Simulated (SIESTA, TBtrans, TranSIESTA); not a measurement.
# Transport through Cu(111) with the stacking steps - + + -

A study of how the conductance of Cu(111) with the stacking steps - + + - changes with the level of theory. The current runs along the third cell vector; the first and last atoms are layers of the leads.

Program: SIESTA 5.4.2, TranSIESTA 5.4.2 and TBtrans 5.4.2. Level of theory: PBE, numerical atomic orbitals (DZP), PseudoDojo norm-conserving files converted to PSML; other levels are named step by step, in the first sound run; inputs show where later runs differ. Results are calculated unless marked as measured.

In doubt: a PseudoDojo file used here is known to give poor structures and forces, which bears on pressures, cells, forces and phonons.

### 1. The structure

The cell holds 16 atoms: 16 Cu. Cell: a = 2.574 Å, b = 2.574 Å, c = 33.625 Å, α = 90.0°, β = 90.0°, γ = 60.0°. Regions: left electrode layer, 3 atoms (3 Cu); scattering region, 10 atoms (10 Cu); right electrode layer, 3 atoms (3 Cu). The structure's axis is c.

As a file:

```
Cu
1.0
     2.57387    0.00000    0.00000
     1.28693    2.22904    0.00000
     0.00000    0.00000   33.62488
Cu
16
Direct
  0.00000 0.00000 0.03125
  0.33333 0.33333 0.09375
  0.66667 0.66667 0.15625
  0.00000 0.00000 0.21875
  0.33333 0.33333 0.28125
  0.66667 0.66667 0.34375
  0.33333 0.33333 0.40625
  0.66667 0.66667 0.46875
  0.00000 0.00000 0.53125
  0.66667 0.66667 0.59375
  0.00000 0.00000 0.65625
  0.33333 0.33333 0.71875
  0.66667 0.66667 0.78125
  0.00000 0.00000 0.84375
  0.33333 0.33333 0.90625
  0.66667 0.66667 0.96875
```

### 2. One principal layer of the lead

The half-infinite leads enter through self-energies, which come from the Hamiltonian of one bulk principal layer. This run also gives the lead's Fermi level, to which the junction is matched.

ELEC.fdf reads:

```
SystemLabel ELEC
NumberOfAtoms 3
NumberOfSpecies 1
%block ChemicalSpeciesLabel
  1 29 Cu
%endblock ChemicalSpeciesLabel
LatticeConstant 1.0 Ang
%block LatticeVectors
  2.573869 0.000000 0.000000
  1.286934 2.229036 0.000000
  0.000000 0.000000 6.304665
%endblock LatticeVectors
AtomicCoordinatesFormat Ang
%block AtomicCoordinatesAndAtomicSpecies
  0.000000 0.000000 1.050777 1
  1.286934 0.743012 3.152332 1
  2.573869 1.486024 5.253887 1
%endblock AtomicCoordinatesAndAtomicSpecies
XC.Functional GGA
XC.Authors PBE
PAO.BasisSize DZP
PAO.EnergyShift 0.01 Ry
PAO.SplitNorm 0.15
Mesh.Cutoff 300 Ry
ElectronicTemperature 300 K
Spin non-polarized
MaxSCFIterations 200
SCF.MustConverge true
SCF.DM.Tolerance 0.0001
SCF.H.Tolerance 0.001 eV
SCF.Mixer.Method Pulay
SCF.Mixer.Weight 0.05
SCF.Mixer.History 10
WriteMullikenPop 1
%block kgrid.MonkhorstPack
  10 0 0 0.0
  0 10 0 0.0
  0 0 16 0.0
%endblock kgrid.MonkhorstPack
Diag.ParallelOverK true
TS.HS.Save true
TS.DE.Save true
```

Run with:

```bash
$ OMP_NUM_THREADS=1 mpirun -n 4 siesta ELEC.fdf > dzp.lead.out
```

The program printed:

```text
[set-up: chosen lines alone; mixer, timer, moment and ruler lines and repeats of a warning are left out throughout]
                           *  WELCOME TO SIESTA  *
reinit: Reading from file ELEC.fdf
reinit: System Label: ELEC
Semicore shell(s) with  8 electrons included in the valence for Cu
%block PAO.Basis                 # Define Basis set
# WARNING: This information might be incomplete!
Cu                    5                    # Species label, number of l-shells
 n=3   0   1                         # n, l, Nzeta
   2.152
   1.000
 n=4   0   2                         # n, l, Nzeta
   6.292      4.520
   1.000      1.000
 n=3   1   1                         # n, l, Nzeta
   2.384
   1.000
 n=4   1   1                         # n, l, Nzeta
   6.292
   1.000
 n=3   2   2                         # n, l, Nzeta
   4.057      2.474
   1.000      1.000
%endblock PAO.Basis
siesta: System type = bulk
initatomlists: Number of atoms, orbitals, and projectors:      3    57    54
redata: Spin configuration                          = none
redata: Mesh Cutoff                                 =   300.0000 Ry
redata: Max. number of SCF Iter                     =      200
Total number of electrons:    57.000000
siesta: k-grid: Number of k-points = 860
Attempting to read DM from file... Failed...
InitMesh: MESH = 24 x 24 x 72 = 41472
InitMesh: Mesh cutoff (required, used) =   300.000   320.398 Ry
[...]
iscf     Eharris(eV)        E_KS(eV)     FreeEng(eV)     dDmax    Ef(eV) dHmax(eV)
   scf:    1   -15344.131937   -15433.377579   -15433.385289  1.852031  3.752233 26.736284
   scf:    2   -15457.492675   -15445.823510   -15445.830769  0.358534  2.918923 22.424273
   scf:    3   -15483.107431   -15474.978180   -15474.980257  1.241837 -0.849146  0.224823
   scf:    4   -15474.995008   -15474.990156   -15474.992374  0.023111 -0.817094  0.262112
   scf:    5   -15474.980132   -15474.987189   -15474.989606  0.070566 -0.986134  0.273293
   scf:    6   -15474.995264   -15474.992287   -15474.994626  0.016340 -0.992355  0.074581
   scf:    7   -15474.987157   -15474.990872   -15474.993134  0.008142 -1.040005  0.177979
   scf:    8   -15474.993247   -15474.992579   -15474.994893  0.005737 -1.014231  0.011071
mix: Pulay -- inversion failed, > SVD [rank/size] 4 / 7
   scf:    9   -15474.992582   -15474.992583   -15474.994900  0.000868 -1.014512  0.002954
   scf:   10   -15474.992582   -15474.992583   -15474.994900  0.000024 -1.014362  0.002208
   scf:   11   -15474.992583   -15474.992583   -15474.994900  0.000024 -1.014256  0.002043
   scf:   12   -15474.992583   -15474.992583   -15474.994900  0.000310 -1.012719  0.000623
   scf:   13   -15474.992583   -15474.992584   -15474.994899  0.000277 -1.013174  0.003967
   scf:   14   -15474.992582   -15474.992583   -15474.994900  0.000167 -1.012782  0.000613
   scf:   15   -15474.992583   -15474.992583   -15474.994900  0.000033 -1.012716  0.000002
SCF Convergence by DM+H criterion
max |DM_out - DM_in|         :     0.0000325305
max |H_out - H_in|      (eV) :     0.0000022247
SCF cycle converged after 15 iterations
[...]
siesta: E_KS(eV) =           -15474.9926
[...]
Max    0.000018    constrained
[...]
siesta: Final energy (eV):
siesta:  Band Struct. =   -2094.296909
siesta:       Kinetic =    7095.382600
siesta:       Hartree =    4651.602925
siesta:         Edftu =       0.000000
siesta:       Eso     =       0.000000
siesta:    Ext. field =       0.000000
siesta:         Exch. =   -1806.920002
siesta:         Corr. =     -95.827488
siesta:     Bulk bias =       0.000000
siesta:   Exch.-corr. =   -1902.747491
siesta:  Ion-electron =  -16525.326271
siesta:       Ion-ion =   -8793.904346
siesta:       Ekinion =       0.000000
siesta: D3 dispersion =       0.000000
siesta:         Total =  -15474.992583
siesta:         Fermi =      -1.012716
[...]
WARNING: BASIS_ENTHALPY and BASIS_HARRIS_ENTHALPY files are deprecated. They will be removed in future releases.
[...]
Mulliken Atomic Populations:
Atom #   charge [q] valence [e]  Species
     1    -0.000000   19.000000  Cu
     2     0.000000   19.000000  Cu
     3    -0.000000   19.000000  Cu
--------------------
 Total     0.000000
[...]
Job completed
Job completed
```

Run time: 11 s. Hardware: 4 MPI ranks of INTEL XEON PLATINUM 8581C at 2.10GHz (Emerald Rapids), shared host; peak memory 0.67 GiB.

This step gave:

- free energy: -15474.9949 eV
- Fermi energy: -1.013 eV
- orbitals: 57
- largest coupling past the next principal layer: 0 eV

SIESTA lists orbital radii in bohr. The longest on the lead's atoms, 6.29 bohr, is 3.33 Å, so two such orbitals overlap up to 6.66 Å; the nearest atoms of layers two apart are 8.54 Å apart. The projectors of the pseudopotentials let the Hamiltonian reach a little farther than the overlap.

The open system couples each principal layer to its neighbours alone. The stored Hamiltonian has no element past the next layer.

### 3. Self-consistent junction, 0 V, case PBE, DZP

This step: PBE, numerical atomic orbitals (DZP), PseudoDojo norm-conserving files converted to PSML; open system by non-equilibrium Green functions (TranSIESTA 5.4.2).

Now the junction itself. A periodic cycle gives a start, then the density is found from Green functions with open boundaries, summed on a complex contour that starts below the deepest valence shell.

DEV.fdf reads:

```
SystemLabel DEV
NumberOfAtoms 16
NumberOfSpecies 1
%block ChemicalSpeciesLabel
  1 29 Cu
%endblock ChemicalSpeciesLabel
LatticeConstant 1.0 Ang
%block LatticeVectors
  2.573869 0.000000 0.000000
  1.286934 2.229036 0.000000
  0.000000 0.000000 33.624880
%endblock LatticeVectors
AtomicCoordinatesFormat Ang
%block AtomicCoordinatesAndAtomicSpecies
  0.000000 0.000000 1.050777 1
  1.286934 0.743012 3.152332 1
  2.573869 1.486024 5.253887 1
  0.000000 0.000000 7.355442 1
  1.286934 0.743012 9.456997 1
  2.573869 1.486024 11.558552 1
  1.286934 0.743012 13.660107 1
  2.573869 1.486024 15.761662 1
  0.000000 0.000000 17.863217 1
  2.573869 1.486024 19.964772 1
  0.000000 0.000000 22.066327 1
  1.286934 0.743012 24.167882 1
  2.573869 1.486024 26.269437 1
  0.000000 0.000000 28.370992 1
  1.286934 0.743012 30.472547 1
  2.573869 1.486024 32.574102 1
%endblock AtomicCoordinatesAndAtomicSpecies
XC.Functional GGA
XC.Authors PBE
PAO.BasisSize DZP
PAO.EnergyShift 0.01 Ry
PAO.SplitNorm 0.15
Mesh.Cutoff 300 Ry
ElectronicTemperature 300 K
Spin non-polarized
MaxSCFIterations 200
SCF.MustConverge true
SCF.DM.Tolerance 0.002
SCF.H.Tolerance 0.03 eV
TS.SCF.DM.Tolerance 0.0001
TS.SCF.H.Tolerance 2.205e-04 Ry
SCF.Mixer.Method Pulay
SCF.Mixer.Weight 0.05
SCF.Mixer.History 10
WriteMullikenPop 1
%block kgrid.MonkhorstPack
  10 0 0 0.0
  0 10 0 0.0
  0 0 2 0.0
%endblock kgrid.MonkhorstPack
%block TS.Elecs
  Left
  Right
%endblock TS.Elecs
%block TS.Elec.Left
  HS ELEC.TSHS
  DM-init bulk
  chemical-potential Left
  semi-inf-direction -A3
  electrode-position 1
  bulk true
  Eta 0.0001 eV
  Out-of-core true
  tbt.Out-of-core false
%endblock TS.Elec.Left
%block TS.Elec.Right
  HS ELEC.TSHS
  DM-init bulk
  chemical-potential Right
  semi-inf-direction +A3
  electrode-position end -1
  bulk true
  Eta 0.0001 eV
  Out-of-core true
  tbt.Out-of-core false
%endblock TS.Elec.Right
%block TS.ChemPots
  Left
  Right
%endblock TS.ChemPots
%block TS.ChemPot.Left
  mu V/2
  contour.eq
    begin
      C-Left
      T-Left
    end
%endblock TS.ChemPot.Left
%block TS.Contour.C-Left
  part circle
  from -130.0 eV + V/2 to -10 kT + V/2
  points 40
  method g-legendre
%endblock TS.Contour.C-Left
%block TS.Contour.T-Left
  part tail
  from prev to inf
  points 10
  method g-fermi
%endblock TS.Contour.T-Left
%block TS.ChemPot.Right
  mu -V/2
  contour.eq
    begin
      C-Right
      T-Right
    end
%endblock TS.ChemPot.Right
%block TS.Contour.C-Right
  part circle
  from -130.0 eV - V/2 to -10 kT - V/2
  points 40
  method g-legendre
%endblock TS.Contour.C-Right
%block TS.Contour.T-Right
  part tail
  from prev to inf
  points 10
  method g-fermi
%endblock TS.Contour.T-Right
TS.Elecs.Neglect.Principal true
TS.Contours.Eq.Pole 2.5 eV
%block TS.Contours.nEq
  neq
%endblock TS.Contours.nEq
%block TS.Contour.nEq.neq
  part line
  from -|V|/2 - 5 kT to |V|/2 + 5 kT
  delta 0.02 eV
  method mid-rule
%endblock TS.Contour.nEq.neq
Diag.ParallelOverK true
SaveElectrostaticPotential true
DM.UseSaveDM true
SolutionMethod transiesta
TS.Voltage 0 eV
TS.SCF.dQ.Converge false
TS.Contours.nEq.Eta 0.005 eV
```

Run with:

```bash
$ OMP_NUM_THREADS=1 mpirun -n 4 siesta DEV.fdf > dzp.scf0.out
```

The program printed:

```text
[set-up: chosen lines alone; mixer, timer, moment and ruler lines and repeats of a warning are left out throughout]
                           *  WELCOME TO SIESTA  *
reinit: Reading from file DEV.fdf
reinit: System Label: DEV
Semicore shell(s) with  8 electrons included in the valence for Cu
# WARNING: This information might be incomplete!
siesta: System type = bulk
initatomlists: Number of atoms, orbitals, and projectors:     16   304   288
redata: Spin configuration                          = none
redata: Mesh Cutoff                                 =   300.0000 Ry
redata: Max. number of SCF Iter                     =      200
Total number of electrons:   304.000000
siesta: k-grid: Number of k-points = 116
Electrode: Left has very few k-points in the semi-infinite direction, at least 20 is recommended.
ts: Voltage                                         =    0.0000 Volts
ts: Electronic temperature                          =  300.000000 K
ts: Solution method                                 =    BTD
ts:           >> Electrodes <<
ts: >> Left
ts:   Semi-infinite direction for electrode         = negative wrt. E3
ts:   Chemical shift                                =    0.000000 eV
ts:   Electronic temperature                        =  300.000000 K
ts:   Bulk H, S in electrode region                 =    T
ts: >> Right
ts:   Semi-infinite direction for electrode         = positive wrt. E3
ts:   Chemical shift                                =    0.000000 eV
ts:   Electronic temperature                        =  300.000000 K
ts:   Bulk H, S in electrode region                 =    T
ts:            >> Residual contour <<
ts:    Number of poles                              =   16
ts:          >> Equilibrium contour <<
 Left principal cell is perfect!
 Right principal cell is perfect!
Attempting to read DM, EDM from TSDE file... Failed...
Attempting to read DM from file... Failed...
transiesta: Initialization run using siesta
InitMesh: MESH = 24 x 24 x 360 = 207360
InitMesh: Mesh cutoff (required, used) =   300.000   316.800 Ry
[...]
iscf     Eharris(eV)        E_KS(eV)     FreeEng(eV)     dDmax    Ef(eV) dHmax(eV)
   scf:    1   -81834.033178   -82310.903579   -82310.938901  2.086668  3.739761 31.643587
   scf:    2   -81876.417288   -82196.917391   -82196.942926  0.402819  3.015548302.687733
   scf:    3   -81862.230823   -82041.594880   -82041.631203  0.072758  3.216913404.303300
   scf:    4   -82230.278569   -82153.135647   -82153.158592  0.154677  3.495092312.615330
   scf:    5   -82397.879112   -82487.068891   -82487.082050  1.277473 -2.064122 77.188329
   scf:    6   -82533.291584   -82513.769776   -82513.782477  0.100341 -2.176351 40.635375
   scf:    7   -82525.933409   -82521.416671   -82521.431335  0.060457 -2.348121 30.530718
   scf:    8   -82522.202673   -82521.816097   -82521.830810  0.000695 -2.356304 28.723267
   scf:    9   -82528.801902   -82525.690730   -82525.705828  0.005903 -2.435767 22.460494
   scf:   10   -82532.012821   -82529.574112   -82529.591178  0.015713 -2.333534 23.491274
   scf:   11   -82531.727763   -82530.714321   -82530.731528  0.004092 -2.318088 22.105444
   scf:   12   -82532.542571   -82531.733174   -82531.750195  0.005079 -2.330691 21.020432
   scf:   13   -82533.596221   -82532.900553   -82532.917092  0.013989 -2.393408 12.558243
   scf:   14   -82532.863767   -82532.883256   -82532.899789  0.001328 -2.396436 13.057603
   scf:   15   -82533.390085   -82533.199983   -82533.216444  0.009945 -2.455794  5.355939
   scf:   16   -82532.809936   -82533.182662   -82533.198893  0.017284 -2.556488  6.422328
   scf:   17   -82533.284509   -82533.239568   -82533.255798  0.002073 -2.556241  4.340104
   scf:   18   -82533.281980   -82533.262828   -82533.279075  0.001594 -2.565191  3.123332
   scf:   19   -82533.169891   -82533.261461   -82533.277793  0.010685 -2.601091  2.886736
   scf:   20   -82533.288235   -82533.277779   -82533.294054  0.000907 -2.597652  1.919276
   scf:   21   -82533.279491   -82533.278741   -82533.295006  0.004043 -2.611443  1.847736
   scf:   22   -82533.277740   -82533.285766   -82533.301993  0.002235 -2.622589  0.678549
   scf:   23   -82533.287230   -82533.286816   -82533.303051  0.000533 -2.625984  0.170636
   scf:   24   -82533.286888   -82533.286884   -82533.303122  0.000156 -2.625357  0.012253
SCF Convergence by DM+H criterion
max |DM_out - DM_in|         :     0.0001558288
max |H_out - H_in|      (eV) :     0.0122530718
SCF cycle converged after 24 iterations
[...]
*  WELCOME TO TRANSIESTA  *
[...]
transiesta: Initializing bulk DM in electrodes.
[...]
transiesta: Charge distribution, target =    304.00000
Total charge                  [Q]  :    303.99980
Device                        [D]  :    189.76397
Left                          [E1] :    56.76342
Left                 / device [C1] :     0.23695
Right                         [E2] :    56.76342
Right                / device [C2] :     0.23546
Other                         [O]  :      0.23658
Excess charge                [dQ]  : -2.04309E-04
[... further lines left out ...]
ts-q:   189.763    56.763     0.248    56.763     0.243  0.171E-01
ts-scf:    7   -91272.863851   -91273.005698   -91273.005698  0.002140 -2.625357  0.655991
ts-q:   189.761    56.763     0.235    56.763     0.235 -0.539E-02
ts-scf:    8   -91272.346866   -91272.696614   -91272.696614  0.005006 -2.625357  0.111716
ts-q:   189.762    56.763     0.240    56.763     0.237  0.164E-02
ts-scf:    9   -91272.957548   -91272.821803   -91272.821803  0.001957 -2.625357  0.226365
ts-q:   189.762    56.763     0.234    56.763     0.237 -0.333E-02
ts-scf:   10   -91272.716754   -91272.773801   -91272.773801  0.002166 -2.625357  0.135886
ts-q:   189.762    56.763     0.236    56.763     0.234 -0.450E-02
ts-scf:   11   -91272.790168   -91272.783311   -91272.783311  0.001206 -2.625357  0.171456
ts-q:   189.762    56.763     0.237    56.763     0.237  0.412E-03
ts-scf:   12   -91272.942097   -91272.858931   -91272.858931  0.001431 -2.625357  0.124945
ts-q:   189.762    56.763     0.234    56.763     0.235 -0.521E-02
ts-scf:   13   -91272.661988   -91272.765070   -91272.765070  0.001218 -2.625357  0.097163
ts-q:   189.762    56.763     0.236    56.763     0.236 -0.288E-02
ts-scf:   14   -91272.821425   -91272.791423   -91272.791423  0.000576 -2.625357  0.034355
ts-q:   189.762    56.763     0.236    56.763     0.236 -0.250E-02
ts-scf:   15   -91272.798161   -91272.794494   -91272.794494  0.000146 -2.625357  0.006135
ts-q:   189.762    56.763     0.236    56.763     0.236 -0.260E-02
ts-scf:   16   -91272.785085   -91272.789865   -91272.789865  0.000041 -2.625357  0.004114
ts-q:   189.762    56.763     0.236    56.763     0.236 -0.259E-02
ts-scf:   17   -91272.788324   -91272.789086   -91272.789086  0.000019 -2.625357  0.003712
ts-q:   189.762    56.763     0.236    56.763     0.236 -0.259E-02
ts-scf:   18   -91272.786934   -91272.788015   -91272.788015  0.000015 -2.625357  0.002740
SCF Convergence by DM+H criterion
max |DM_out - DM_in|         :     0.0000152909
max |H_out - H_in|      (eV) :     0.0027396567
     Q(TS) - Q(dev)          :    -0.0025935369
SCF cycle converged after 18 iterations
[...]
siesta: E_KS(eV) =           -82533.2514
[...]
Max    0.238129    constrained
[...]
Max    0.036351    constrained
[...]
transiesta: Charge distribution, target =    304.00000
Total charge                  [Q]  :    303.99741
Device                        [D]  :    189.76211
Left                          [E1] :    56.76342
Left                 / device [C1] :     0.23591
Right                         [E2] :    56.76342
Right                / device [C2] :     0.23597
Other                         [O]  :      0.23658
Excess charge                [dQ]  : -2.59354E-03
[...]
siesta: Final energy (eV):
siesta:  Band Struct. =  -11653.706628
siesta:       Kinetic =   37841.854344
siesta:       Hartree =   24324.866664
siesta:         Edftu =       0.000000
siesta:       Eso     =       0.000000
siesta:    Ext. field =       0.000000
siesta:         Exch. =   -9636.865313
siesta:         Corr. =    -511.087197
siesta:     Bulk bias =       0.000000
siesta:   Exch.-corr. =  -10147.952511
siesta:  Ion-electron =  -87651.711012
siesta:       Ion-ion =  -46900.308861
siesta:       Ekinion =       0.000000
siesta: D3 dispersion =       0.000000
siesta:         Total =  -82533.251376
ts:         E-dN  =       0.000000
ts:     Band Stru =   -7277.367696
ts:       Kinetic =   23654.314531
ts:      Ion-elec =  -82203.707839
ts:         Total =  -91272.788015
siesta:         Fermi =      -2.625357
siesta: Atomic forces (eV/Ang):
siesta:      1    0.000000   -0.000000   -0.002652
siesta:      2   -0.000004   -0.000001    0.000230
siesta:      3   -0.000036   -0.000022    0.213181
siesta:      4    0.000013    0.000007    0.036351
siesta:      5   -0.000002   -0.000001    0.027472
siesta:      6   -0.000106   -0.000062    0.023910
siesta:      7    0.000110    0.000065   -0.007456
siesta:      8    0.000000   -0.000000    0.001659
siesta:      9   -0.000109   -0.000063    0.004261
siesta:     10    0.000106    0.000061   -0.020514
siesta:     11    0.000003    0.000001   -0.030552
siesta:     12   -0.000005   -0.000003   -0.006958
siesta:     13   -0.000005   -0.000004   -0.000678
siesta:     14    0.000032    0.000019   -0.238129
siesta:     15    0.000004    0.000004   -0.002486
siesta:     16    0.000000   -0.000001    0.002418
siesta: ----------------------------------------
siesta:    Tot    0.000001    0.000000    0.000056
[...]
WARNING: BASIS_ENTHALPY and BASIS_HARRIS_ENTHALPY files are deprecated. They will be removed in future releases.
[...]
Mulliken Atomic Populations:
Atom #   charge [q] valence [e]  Species
     1    -0.000000   19.000000  Cu
     2     0.000069   18.999931  Cu
     3     0.000269   18.999731  Cu
     4    -0.001142   19.001142  Cu
     5     0.004160   18.995840  Cu
     6    -0.001620   19.001620  Cu
     7    -0.004339   19.004339  Cu
     8     0.007687   18.992313  Cu
     9    -0.004353   19.004353  Cu
    10    -0.001642   19.001642  Cu
    11     0.004140   18.995860  Cu
    12    -0.001474   19.001474  Cu
    13     0.000534   18.999466  Cu
    14     0.000255   18.999745  Cu
    15     0.000050   18.999950  Cu
    16    -0.000000   19.000000  Cu
--------------------
 Total     0.002594
[...]
Job completed
Job completed
```

The job ended after 2.5 min (4 MPI ranks; peak memory 0.87 GiB).

This step gave:

| Quantity | Value |
| --- | --- |
| orbitals | 304 |
| excess charge of the open region | -0.00259 e |

The open region is not held to a fixed charge; it ends 0.0026 electron under neutrality, which is small.

(Continued in part 2 of 4.)

[Logs are printed without paths, hosts, clocks, repeated set-up lines and the standing remarks that a program may print on its own settings, such as how far it seeks lower states.]

[Hosts, paths, dates, database ids (printed as entryN), source tags and the programs' standing remarks are cut or masked in the printed files.]

[The hand estimate by Mott's formula is printed only where it lies within 25 % of the full integral.]
